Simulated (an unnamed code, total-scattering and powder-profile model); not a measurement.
# Cell from a noisy scan: BaTiCo5

Simulated profile: kinematic lines, pseudo-Voigt shape with a Gaussian part from the instrument and a Lorentzian part 0.9λ/(D cos θ) + 4ε tan θ from the sample; no absorption or asymmetry.

Set-up: neutrons of λ = 1.494 Å; 5° to 90° in steps of 0.05°; instrument width H² = U tan²θ + V tan θ + W with U = 0.119, V = -0.148, W = 0.112 deg²; strongest peak 10000 counts, Poisson noise, background 0.5 % of it at low angle. The phase is pure BaTiCo5. The structure is made up (other elements in a known structure type) and was relaxed with DFT (PBE) in that symmetry; it need not be stable. Peaks picked from the smoothed scan:

```
2θ (°)  height  FWHM (°)
17.763    74.4     0.521
24.997    19.4     0.380
30.862   100.0     0.385
35.622    53.3     0.393
40.099    57.1     0.494
44.416    65.6     0.388
51.294    26.2     0.474
54.763    32.4     0.581
57.853     7.2     0.382
61.055    49.4     0.396
61.694    15.0     0.170
64.321     5.1     0.395
67.630    25.7     0.464
70.133    49.0     0.420
75.448    11.1     0.411
76.598     5.2     0.405
78.825    20.5     0.997
80.947     2.1     0.384
82.053     2.8     0.412
83.712    13.2     0.231
84.256    13.4     0.990
86.340    17.4     0.483
87.467    15.0     0.389
89.129    19.2     0.472
```

Picked widths are read at half the prominence, so those of peaks with close neighbours or at the end of the range are artefacts.

Q: What cell do the peaks give, and how far can it be trusted?

On tetragonal axes (1/d² = (h² + k²)/a² + l²/c²) the peaks free of neighbours at other d are 24.997° = 110, 30.862° = 111, 44.416° = 112, 57.853° = 310, 64.321° = 222, 70.133° = 312, 75.448° = 400, 76.598° = 004, 82.053° = 114. Least squares on the picked positions gives a = 4.8832 Å, c = 4.8212 Å, r.m.s. 0.0067° in 2θ. The other picked peaks are weak, overlap or lie at the end of the range, and are left out of the fit.

The simulation used a = 4.8833 Å, c = 4.8203 Å in P4/mmm, with crystallites of 60 nm and microstrain 0.0005; 44 lines above 0.2 % of the strongest lie in the range and 24 maxima were picked. The fitted edges miss the true ones by up to 0.0009 Å.

In the true structure no condition holds for general hkl: the lattice is primitive. The space group sets no further condition on zones or rows. Absences alone leave P4, P-4, P4/m, P422, P4mm, P-42m, P-4m2 and P4/mmm; intensities must choose among them. The listed lines don't settle it: they also obey conditions that the true group lacks (for one, 0kl: k=2n; hk0: h+k=2n), since the lines that break them are weak, overlapped or out of range. Groups such as P4/nbm, P4bm, P-4b2, P4/mbm, P4/n, P4/nmm, P42_12 and P-42_1m, each with conditions of its own, can't be excluded from this list.

Run time: 4.9 min on 4 threads of Arm Neoverse V1, shared host (unnamed code, cell relaxation, PBE, spin-polarised, BaTiCo5, 7 atoms, k-mesh 7×7×4, cutoff 420 eV).

[Logs are printed without paths, hosts, clocks, repeated set-up lines and the standing remarks that a program may print on its own settings, such as how far it seeks lower states.]

[A formula made up here can match a known compound.]
